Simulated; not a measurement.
# Calculated records

```json
{"subject": "Lattice dynamics of GaP (model cell, started as rocksalt type)", "lattice_ang": [[0.0, 2.5449, 2.5449], [2.5449, 0.0, 2.5449], [2.5449, 2.5449, 0.0]], "atoms": [["Ga", 0.0, 0.0, 0.0], ["P", 0.5, 0.5, 0.5]], "method": "DFT PBEsol, scalar-relativistic, plane waves, PAW", "program": "unnamed code", "settings_of_one_run": "cutoff 420 eV, 12×12×12 k-mesh, 4×4×4 q-mesh, Methfessel-Paxton occupations, smearing width 0.15 eV", "cost": "4 runs, 2.7 min in all on 4 threads of Arm Neoverse V2, shared host (the runs of this entry)", "notes": "The structure was built from a prototype and need not be the compound’s stable phase. The program’s warnings: vibrations at or below zero. With no gap, or one that is small against the smearing, the frequencies hang on the k mesh and the smearing, most of all near Kohn anomalies. The starting cell was built on a prototype and not taken from a measurement, so the phase need not exist. These are harmonic frequencies at zero temperature: anharmonic shifts, linewidths and thermal expansion are left out.", "results": {"space_group_after_relaxation_within_0p01_a": "Fm-3m", "volume_per_atom": "16.5 Å³", "electronic_character": "no gap on this mesh", "highest_optical_mode_at_the_zone_centre_no_lo_to_term": "170 cm⁻¹", "lowest_optical_zone_centre_mode": "170 cm⁻¹", "lowest_mode_on_the_q_mesh_acoustic_modes_at_gamma_apart": "35.3 cm⁻¹", "highest_frequency_on_the_path_or_at_a_solved_wavevector": "278 cm⁻¹", "imaginary_modes_on_the_4x4x4_q_mesh": "none"}}
```

[Logs are printed without paths, hosts, clocks, repeated set-up lines and the standing remarks that a program may print on its own settings, such as how far it seeks lower states.]

[Hosts, paths, dates, database ids (printed as entryN), source tags and the programs' standing remarks are cut or masked in the printed files.]
